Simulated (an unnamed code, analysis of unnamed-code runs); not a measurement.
# Can an added electron hop between Cr atoms in Na3CrF6 (P2_1/c)?, part 2 of 3

Question: does an added electron stay on the Cr atom where it is started in Na3CrF6 (P2_1/c), and if so, how high is the barrier for a hop to another Cr site nearby? Model: a cell of 80 host atoms.

unnamed code; plane-wave PAW DFT, PBEsol+U; relaxation of all atoms of a supercell at fixed charge in a uniform background; PAW set soft_1.

So far. Step 2 (The cell without the carrier): The largest displacement from an ideal site is 0.014 Å.

### 3. The electron on the first site

The nearest neighbour or neighbours of the site start displaced and the site's starting moment is changed by the carrier's spin, since a carrier doesn't trap itself in the undistorted lattice.

The input, A.relax/input.yaml:

```yaml
crystal:
  lattice:
    - [-10.88061089, 5.72153369, 7.92366829]
    - [0.07475951, -5.72153368, 7.91327245]
    - [10.88061089, 5.72153368, -7.92366828]
  atoms:
    - { symbol: Na, position: [0.151548, 0.23465, 0.642138] }
    - { symbol: Na, position: [0.150416, 0.733378, 0.141319] }
    - { symbol: Na, position: [0.651064, 0.234763, 0.141966] }
    - { symbol: Na, position: [0.651134, 0.734534, 0.642057] }
    - { symbol: Na, position: [0.407883, 0.015881, 0.666691] }
    - { symbol: Na, position: [0.407012, 0.515073, 0.166032] }
    - { symbol: Na, position: [0.907323, 0.015273, 0.166293] }
    - { symbol: Na, position: [0.907567, 0.515536, 0.666577] }
    - { symbol: Na, position: [0.350085, 0.266536, 0.358833] }
    - { symbol: Na, position: [0.349079, 0.764757, 0.858019] }
    - { symbol: Na, position: [0.849765, 0.265423, 0.85822] }
    - { symbol: Na, position: [0.849145, 0.76536, 0.35813] }
    - { symbol: Na, position: [0.093363, 0.485228, 0.334425] }
    - { symbol: Na, position: [0.09252, 0.983793, 0.833236] }
    - { symbol: Na, position: [0.593164, 0.484953, 0.833814] }
    - { symbol: Na, position: [0.59279, 0.983713, 0.333833] }
    - { symbol: Na, position: [0.250291, 0.249519, 0.499641] }
    - { symbol: Na, position: [0.250084, 0.750052, 0.000154] }
    - { symbol: Na, position: [0.750429, 0.249545, -0.00017] }
    - { symbol: Na, position: [0.750108, 0.750149, 0.500232] }
    - { symbol: Na, position: [0.250512, 0.000287, 0.750445] }
    - { symbol: Na, position: [0.250184, 0.49987, 0.250041] }
    - { symbol: Na, position: [0.750177, 8.3e-05, 0.250106] }
    - { symbol: Na, position: [0.750235, 0.500233, 0.750204] }
    - { symbol: Cr, position: [0.000117, 0.249729, 0.749704], spin: 3.0 }
    - { symbol: Cr, position: [0.000169, 0.749969, 0.249951], spin: 3.0 }
    - { symbol: Cr, position: [0.50024, 0.250043, 0.25014], spin: 3.0 }
    - { symbol: Cr, position: [0.500308, 0.75018, 0.750241], spin: 4.0 }
    - { symbol: Cr, position: [0.000317, -1.3e-05, 0.000137], spin: -3.0 }
    - { symbol: Cr, position: [0.000278, 0.500033, 0.500163], spin: -3.0 }
    - { symbol: Cr, position: [0.500256, 0.0001, 0.500178], spin: -3.0 }
    - { symbol: Cr, position: [0.500278, 0.499763, -4.6e-05], spin: -3.0 }
    - { symbol: F, position: [0.324786, 0.092584, 0.990876] }
    - { symbol: F, position: [0.31422, 0.582163, 0.474384] }
    - { symbol: F, position: [0.824851, 0.09074, 0.489896] }
    - { symbol: F, position: [0.824947, 0.592586, 0.990633] }
    - { symbol: F, position: [0.39911, 0.158547, 0.483152] }
    - { symbol: F, position: [0.399545, 0.658961, 0.984254] }
    - { symbol: F, position: [0.899222, 0.158543, 0.983095] }
    - { symbol: F, position: [0.898647, 0.657967, 0.483026] }
    - { symbol: F, position: [0.17524, 0.409032, 0.009746] }
    - { symbol: F, position: [0.175429, 0.907171, 0.509213] }
    - { symbol: F, position: [0.675567, 0.408083, 0.509687] }
    - { symbol: F, position: [0.686438, 0.918158, 0.026003] }
    - { symbol: F, position: [0.10208, 0.342364, 0.517491] }
    - { symbol: F, position: [0.101051, 0.840939, 0.016713] }
    - { symbol: F, position: [0.601124, 0.340669, 0.015924] }
    - { symbol: F, position: [0.601552, 0.84175, 0.517286] }
    - { symbol: F, position: [0.437073, 0.444604, 0.330067] }
    - { symbol: F, position: [0.432936, 0.956955, 0.834269] }
    - { symbol: F, position: [0.936243, 0.44383, 0.82827] }
    - { symbol: F, position: [0.937171, 0.944958, 0.329757] }
    - { symbol: F, position: [0.383587, 0.30486, 0.741383] }
    - { symbol: F, position: [0.385556, 0.805492, 0.242421] }
    - { symbol: F, position: [0.884668, 0.305368, 0.242081] }
    - { symbol: F, position: [0.885021, 0.805286, 0.74213] }
    - { symbol: F, position: [0.063863, 0.055448, 0.670978] }
    - { symbol: F, position: [0.063271, 0.555317, 0.169986] }
    - { symbol: F, position: [0.563379, 0.05548, 0.170169] }
    - { symbol: F, position: [0.567743, 0.543312, 0.666253] }
    - { symbol: F, position: [0.115633, 0.195041, 0.258123] }
    - { symbol: F, position: [0.116065, 0.694882, 0.758381] }
    - { symbol: F, position: [0.615041, 0.194703, 0.757946] }
    - { symbol: F, position: [0.616762, 0.694382, 0.258355] }
    - { symbol: F, position: [0.142611, 0.165574, 0.082711] }
    - { symbol: F, position: [0.142135, 0.666488, 0.582792] }
    - { symbol: F, position: [0.642824, 0.166328, 0.583511] }
    - { symbol: F, position: [0.641944, 0.665409, 0.081855] }
    - { symbol: F, position: [0.41704, 0.083439, 0.225958] }
    - { symbol: F, position: [0.411419, 0.573615, 0.724393] }
    - { symbol: F, position: [0.916867, 0.083599, 0.725825] }
    - { symbol: F, position: [0.91657, 0.583353, 0.225418] }
    - { symbol: F, position: [0.358462, 0.334282, 0.918068] }
    - { symbol: F, position: [0.357892, 0.833773, 0.416989] }
    - { symbol: F, position: [0.858441, 0.333855, 0.417722] }
    - { symbol: F, position: [0.857919, 0.834333, 0.917381] }
    - { symbol: F, position: [0.083523, 0.415838, 0.773721] }
    - { symbol: F, position: [0.083685, 0.916389, 0.274224] }
    - { symbol: F, position: [0.583408, 0.416591, 0.274264] }
    - { symbol: F, position: [0.589155, 0.926497, 0.775889] }
total_charge: -1
basis:
  ecutwfc: 420
  xc_grid: 2
hamiltonian:
  xc: pbesol
  hubbard:
    sites: [{ species: Cr, l: d, u_eff: 4.0 }]
    projectors: ortho-atomic
  pseudopotentials: { kind: paw, paw: { folder: soft_1 }, xc_functional: pbe }
kpoints:
  mp_grid: { grid: [1, 1, 1] }
magnetization:
  spin_polarized: true
  initial_magnetization: 1
  spin_locking: { lock_magnetization: hard }
scf:
  occupations: { method: fermi_dirac, width: 0.01 }
  max_iter: 120
  lower_state_search: "off"
output:
  forces: true
relax:
  f_tol: 0.015
  max_steps: 70
  escape_saddle: false
checkpoint:
  write: "../A.relax.run"
  compress: false
  write_wavefunctions: true
  write_every: 100000
```

Command:

```bash
dft run input.yaml --threads 4 --pin off --max-ram 17899MiB --backend cpu --events-out ev --progress --plain --runs-dir out
```

Numbers of over 12 decimals in the logs are rounded to 6 here.

Log:

```text
[...]
Crystal: 80 atoms, lattice volume = 992.041 Å³
Basis set: ecut = 420 eV, 19413 PW (Γ), exchange–correlation on 200×144×200 points (8 copies of the dense FFT grid, shifted against one another)
Bands: 413, of which v1, the nominal top of the filled ones, is band 333 counted from 1 (332 counted from 0)
Symmetry: 1 space group operations
[...]
k-points: 1
[...]
Starting moments: Σ|m| = 25 μB on 8 of 80 sites
[...]
SCF iter   1: F=—  HF=-100764.765494 eV  |F-HF|=—  |Δ(HF+E_count)|=         —  Δρ=9.99e-2 (↑9.89e-2 ↓9.99e-2)  dr2=2.94e2  dr2_m=3.07e0  M=1.000 μB ∫|m|=31.391 μB  β_m=0.30  ethr=3.10e-3  ⟨swp⟩=5.5  Hψ=2718  notcnv=0  defer=75
[...]
spin=Collinear: Kerker preconditioning applied to the charge; magnetization (m = ρ↑ − ρ↓) channel mixes plain (no charge-response kernel on spin).
SCF iter   2: F=—  HF=-100708.518073 eV  |F-HF|=—  |Δ(HF+E_count)|=    5.62e1  Δρ=4.08e-2 (↑4.00e-2 ↓4.08e-2)  dr2=5.19e1  dr2_m=1.72e0  M=1.000 μB ∫|m|=28.725 μB  β_m=0.36  ethr=3.10e-3  ⟨swp⟩=3.0  Hψ=1646  notcnv=0  defer=144
[...]
SCF iter  40: F=-100698.694687 eV  HF=-100698.694691 eV  |F-HF|=4.18e-6  |Δ(HF+E_count)|=   6.16e-7  Δρ=1.86e-5 (↑1.86e-5 ↓2.88e-6)  dr2=5.22e-6  dr2_m=7.47e-7  M=1.000 μB ∫|m|=26.480 μB  ethr=8.46e-10  ⟨swp⟩=2.0  Hψ=2155  notcnv=0
SCF 1 converged in 40 iterations: F = -100698.694687 eV  dr2 = 5.22e-6
[...]
relax step   1: F+E_penalty+E_count = -100698.69468687 eV  Δ(F+E_penalty+E_count) = +0.000e0 eV  max|allowed force component| = 5.722e-1 eV/Å  Δτ_max = 0.0000 Å  (40 SCF iters, dr2 threshold 5.63e-6 eV, accepted)
[...]
relax step   2: F+E_penalty+E_count = -100698.86901305 eV  Δ(F+E_penalty+E_count) = -1.743e-1 eV  max|allowed force component| = 4.610e-1 eV/Å  Δτ_max = 0.0410 Å  (23 SCF iters, dr2 threshold 2.05e-5 eV, accepted)
relax step   3: F+E_penalty+E_count = -100699.03935687 eV  Δ(F+E_penalty+E_count) = -1.703e-1 eV  max|allowed force component| = 2.839e-1 eV/Å  Δτ_max = 0.1106 Å  (8 SCF iters, dr2 threshold 1.33e-5 eV, accepted)
relax step   4: F+E_penalty+E_count = -100699.07980290 eV  Δ(F+E_penalty+E_count) = -4.045e-2 eV  max|allowed force component| = 8.896e-2 eV/Å  Δτ_max = 0.0264 Å  (6 SCF iters, dr2 threshold 3.06e-5 eV, accepted)
relax step   5: F+E_penalty+E_count = -100699.00704082 eV  Δ(F+E_penalty+E_count) = +7.276e-2 eV  max|allowed force component| = 4.238e-1 eV/Å  Δτ_max = 0.1302 Å  (13 SCF iters, dr2 threshold 7.77e-7 eV, rejected (line search))
relax step   6: F+E_penalty+E_count = -100699.09833327 eV  Δ(F+E_penalty+E_count) = -1.853e-2 eV  max|allowed force component| = 5.927e-2 eV/Å  Δτ_max = 0.0530 Å  (14 SCF iters, accepted)
relax step   7: F+E_penalty+E_count = -100699.10293238 eV  Δ(F+E_penalty+E_count) = -4.599e-3 eV  max|allowed force component| = 7.678e-2 eV/Å  Δτ_max = 0.0260 Å  (10 SCF iters, dr2 threshold 3.45e-7 eV, accepted)
relax step   8: F+E_penalty+E_count = -100699.11137587 eV  Δ(F+E_penalty+E_count) = -8.443e-3 eV  max|allowed force component| = 6.019e-2 eV/Å  Δτ_max = 0.0798 Å  (10 SCF iters, dr2 threshold 2.62e-6 eV, accepted)
relax step   9: F+E_penalty+E_count = -100699.11562032 eV  Δ(F+E_penalty+E_count) = -4.244e-3 eV  max|allowed force component| = 3.663e-2 eV/Å  Δτ_max = 0.0169 Å  (7 SCF iters, dr2 threshold 2.23e-6 eV, accepted)
relax step  10: F+E_penalty+E_count = -100699.11844460 eV  Δ(F+E_penalty+E_count) = -2.824e-3 eV  max|allowed force component| = 2.224e-2 eV/Å  Δτ_max = 0.0235 Å  (10 SCF iters, dr2 threshold 4.97e-7 eV, accepted)
relax step  11: F+E_penalty+E_count = -100699.11884783 eV  Δ(F+E_penalty+E_count) = -4.032e-4 eV  max|allowed force component| = 3.237e-2 eV/Å  Δτ_max = 0.0087 Å  (9 SCF iters, accepted)
relax step  12: F+E_penalty+E_count = -100699.11920945 eV  Δ(F+E_penalty+E_count) = -3.616e-4 eV  max|allowed force component| = 1.057e-2 eV/Å  Δτ_max = 0.0073 Å  (9 SCF iters, dr2 threshold 3.86e-7 eV, accepted)
[...]
SCF iter   2: F=-100699.119209 eV  HF=-100699.119209 eV  |F-HF|=2.22e-8  |Δ(HF+E_count)|=   1.50e-8  Δρ=9.99e-7 (↑9.99e-7 ↓9.02e-7)  dr2=6.53e-9  dr2_m=3.58e-9  M=1.000 μB ∫|m|=26.507 μB  ethr=2.22e-12  ⟨swp⟩=2.0  Hψ=1494  notcnv=0
SCF 13 converged in 2 iterations: F = -100699.119209 eV  dr2 = 6.53e-9
relax step  13: F+E_penalty+E_count = -100699.11920947 eV  Δ(F+E_penalty+E_count) = -1.318e-8 eV  max|allowed force component| = 1.056e-2 eV/Å  Δτ_max = 0.0000 Å  (2 SCF iters, accepted)
NSCF: frozen V_eff on 1 k-points
[...]
SCF converged after 2 iterations
Magnetization: 1.0000 μB (333.0000 up, 332.0000 down)
Absolute magnetization: 26.5889 μB (∫|ρ↑−ρ↓|, with the PAW one-centre terms)
[...]
Per-site moments (μB) at R_I (Å): [(8.680221882303009e-5, 0.944024), (0.00013511, 0.952819), (0.000165541, 0.922910), [... 77 left out ...]
Free energy (F): -100699.119209 eV
[...]
Internal energy: -100699.119209 eV  (E = F + TS)
E sigma→0 (E₀):  -100699.119209 eV
Fermi energy:    6.377790 (↑ 6.379929, ↓ 4.773649) eV
[...]
--- Forces (eV/Å), atoms counted from 1 ---
  atom   1  Na     0.00093739    -0.00078845    -0.00095190
  atom   2  Na    -0.00178972     0.00002542    -0.00262267
  [... 1 atom left out ...]
  atom   4  Na    -0.00213316     0.00025359    -0.00059286
  [... 4 atoms left out ...]
  atom   9  Na    -0.00302087    -0.00098874    -0.00151233
  [... 17 atoms left out ...]
  atom  27  Cr    -0.00005814    -0.00024583    -0.00001689
  atom  28  Cr     0.00022078    -0.00007468     0.00021327
  [... 5 atoms left out ...]
  atom  34  F     -0.00082107    -0.00257346    -0.00052249
  [... 8 atoms left out ...]
  atom  43  F      0.00062846     0.00270682     0.00124123
  [... 5 atoms left out ...]
  atom  49  F      0.00130327    -0.00079083    -0.00060999
  [... 10 atoms left out ...]
  atom  60  F      0.00914436    -0.00689282     0.00329533
  [... 8 atoms left out ...]
  atom  69  F      0.00225724    -0.00047471    -0.00339998
  [... 10 atoms left out ...]
  atom  80  F      0.00351292     0.00134152    -0.00712820
  max |Σ_I F_I| component: 3.23e-6 eV/Å
--- Band table (eV) ---
[...]
Occupation matrices written to <dir>
--- Relaxed structure (13 steps of the walk, 12 accepted, 0 SCFs on fresh bases) ---
  F+E_penalty+E_count = -100699.11920947 eV   max|allowed force component| = 1.056e-2 eV/Å
  atoms:
    - { symbol: Na, position: [0.156329, 0.237416, 0.644872] }
    - { symbol: Na, position: [0.148168, 0.739032, 0.144474] }
    [... 1 atom left out ...]
    - { symbol: Na, position: [0.642234, 0.729017, 0.639126] }
    [... 4 atoms left out ...]
    - { symbol: Na, position: [0.346378, 0.283566, 0.364344] }
    [... 17 atoms left out ...]
    - { symbol: Cr, position: [0.500247, 0.249972, 0.250067] }
    - { symbol: Cr, position: [0.500243, 0.749975, 0.750064] }
    [... 5 atoms left out ...]
    - { symbol: F, position: [0.297144, 0.569519, 0.448618] }
    [... 8 atoms left out ...]
    - { symbol: F, position: [0.675415, 0.412975, 0.510674] }
    [... 5 atoms left out ...]
    - { symbol: F, position: [0.434743, 0.446418, 0.320911] }
    [... 10 atoms left out ...]
    - { symbol: F, position: [0.564741, 0.548051, 0.662834] }
    [... 8 atoms left out ...]
    - { symbol: F, position: [0.415545, 0.090888, 0.229828] }
    [... 10 atoms left out ...]
    - { symbol: F, position: [0.586967, 0.928608, 0.776261] }
```

Elapsed: 5.7 min, on 4 threads of Arm Neoverse V2, shared host; peak memory 2.7 GiB.

Relaxation path:

```
step  energy less that of the first step (eV)  largest force component (eV/Å)
   1                                   0.0000                          0.5722
   2                                  -0.1743                          0.4610
   3                                  -0.3447                          0.2839
   4                                  -0.3851                          0.0890
   5                                  -0.3124                          0.4238
   6                                  -0.4036                          0.0593
   7                                  -0.4082                          0.0768
   8                                  -0.4167                          0.0602
   9                                  -0.4209                          0.0366
  10                                  -0.4238                          0.0222
  11                                  -0.4242                          0.0324
  12                                  -0.4245                          0.0106
  13                                  -0.4245                          0.0106
```

Relaxation step 5 was tried and not accepted.

The atoms that moved most (Å):

```
atom      dx      dy      dz  length
 F34  -0.095  -0.173  -0.031   0.200
 F52   0.100   0.135  -0.107   0.199
 F44   0.094   0.173   0.029   0.199
 F58  -0.096  -0.130   0.102   0.191
 Na5  -0.049   0.031  -0.175   0.184
Na15   0.052  -0.032   0.167   0.178
 Na3  -0.102   0.087  -0.072   0.152
 Na9   0.102  -0.087   0.062   0.147
```

The moves above count from the input, in which the site's nearest neighbours were already displaced; the distances below compare with the cell without the carrier.

Distances from Cr28 without and with the electron:

```
atom  without (Å)  with (Å)
 F50         1.91      2.00
 F60         1.92      2.00
 F80         1.92      2.04
 F70         1.92      2.04
 F44         1.93      2.24
 F34         1.93      2.24
```

The largest changes of the moments are 0.69 μB on Cr28, 0.02 μB on F34 and 0.02 μB on F44. The largest part sits on the chosen site.

### 4. The electron on the second site

The same start is made on the second site, to get the end of the hop.

The input, B.relax/input.yaml:

```yaml
crystal:
  lattice:
    - [-10.88061089, 5.72153369, 7.92366829]
    - [0.07475951, -5.72153368, 7.91327245]
    - [10.88061089, 5.72153368, -7.92366828]
  atoms:
    - { symbol: Na, position: [0.151548, 0.23465, 0.642138] }
    - { symbol: Na, position: [0.150416, 0.733378, 0.141319] }
[... 1 atom line left out ...]
    - { symbol: Na, position: [0.651134, 0.734534, 0.642057] }
[... 4 atom lines left out ...]
    - { symbol: Na, position: [0.350085, 0.266536, 0.358833] }
[... 24 atom lines left out ...]
    - { symbol: F, position: [0.32515, 0.591982, 0.490577] }
[... 8 atom lines left out ...]
    - { symbol: F, position: [0.686496, 0.417902, 0.52588] }
[... 5 atom lines left out ...]
    - { symbol: F, position: [0.433129, 0.456824, 0.335045] }
[... 10 atom lines left out ...]
    - { symbol: F, position: [0.563798, 0.555532, 0.671231] }
[... 19 atom lines left out ...]
    - { symbol: F, position: [0.583891, 0.916222, 0.774373] }
total_charge: -1
basis:
  ecutwfc: 420
  xc_grid: 2
hamiltonian:
  xc: pbesol
  hubbard:
    sites: [{ species: Cr, l: d, u_eff: 4.0 }]
    projectors: ortho-atomic
  pseudopotentials: { kind: paw, paw: { folder: soft_1 }, xc_functional: pbe }
kpoints:
  mp_grid: { grid: [1, 1, 1] }
magnetization:
  spin_polarized: true
  initial_magnetization: 1
  spin_locking: { lock_magnetization: hard }
scf:
  occupations: { method: fermi_dirac, width: 0.01 }
  max_iter: 120
  lower_state_search: "off"
output:
  forces: true
relax:
  f_tol: 0.015
  max_steps: 70
  escape_saddle: false
checkpoint:
  write: "../B.relax.run"
  compress: false
  write_wavefunctions: true
  write_every: 100000
```

Log:

```text
[...]
Crystal: 80 atoms, lattice volume = 992.041 Å³
Basis set: ecut = 420 eV, 19413 PW (Γ), exchange–correlation on 200×144×200 points (8 copies of the dense FFT grid, shifted against one another)
Bands: 413, of which v1, the nominal top of the filled ones, is band 333 counted from 1 (332 counted from 0)
Symmetry: 1 space group operations
[...]
k-points: 1
[...]
Starting moments: Σ|m| = 25 μB on 8 of 80 sites
[...]
SCF iter   1: F=—  HF=-100764.766420 eV  |F-HF|=—  |Δ(HF+E_count)|=         —  Δρ=9.99e-2 (↑9.89e-2 ↓9.99e-2)  dr2=2.94e2  dr2_m=3.06e0  M=1.000 μB ∫|m|=31.380 μB  β_m=0.30  ethr=3.10e-3  ⟨swp⟩=5.5  Hψ=2718  notcnv=0  defer=75
[...]
F+E_penalty+E_count = -100699.11924430 eV   max|allowed force component| = 8.436e-3 eV/Å
  atoms:
    - { symbol: Na, position: [0.148076, 0.238899, 0.644342] }
    - { symbol: Na, position: [0.156380, 0.737505, 0.144945] }
    [... 1 atom left out ...]
    - { symbol: Na, position: [0.654164, 0.716430, 0.635854] }
[...]
- { symbol: Na, position: [0.358332, 0.271046, 0.361101] }
[...]
- { symbol: Cr, position: [0.500243, 0.249969, 0.250065] }
    - { symbol: Cr, position: [0.500246, 0.749979, 0.750071] }
[...]
- { symbol: F, position: [0.325060, 0.586841, 0.489412] }
[...]
- { symbol: F, position: [0.703445, 0.430378, 0.551652] }
    [... 5 atoms left out ...]
    - { symbol: F, position: [0.435821, 0.451751, 0.337306] }
    [... 10 atoms left out ...]
    - { symbol: F, position: [0.565818, 0.553553, 0.679354] }
    [... 8 atoms left out ...]
    - { symbol: F, position: [0.413597, 0.071416, 0.223859] }
    [... 10 atoms left out ...]
    - { symbol: F, position: [0.584957, 0.909035, 0.770272] }
[key lines of the parts left out:]
SCF converged after 8 iterations
Magnetization: 1.0000 μB (333.0000 up, 332.0000 down)
Free energy (F): -100699.119244 eV
Fermi energy:    6.379013 (↑ 6.380410, ↓ 4.772951) eV
```

Run time: 5.4 min. Hardware: 4 threads; peak memory 2.7 GiB; 21 min of CPU time.

Distances from Cr27 without and with the electron:

```
atom  without (Å)  with (Å)
 F59         1.92      1.99
 F49         1.92      1.99
 F79         1.92      2.03
 F69         1.92      2.03
 F33         1.93      2.24
 F43         1.93      2.24
```

The largest changes of the moments are 0.69 μB on Cr27, 0.02 μB on F43 and 0.02 μB on F33. The largest part sits on the chosen site.

(Part 2 of 3 ends here.)

[Logs are printed without paths, hosts, clocks, repeated set-up lines and the standing remarks that a program may print on its own settings, such as how far it seeks lower states.]

[Hosts, paths, dates, database ids (printed as entryN), source tags and the programs' standing remarks are cut or masked in the printed files.]
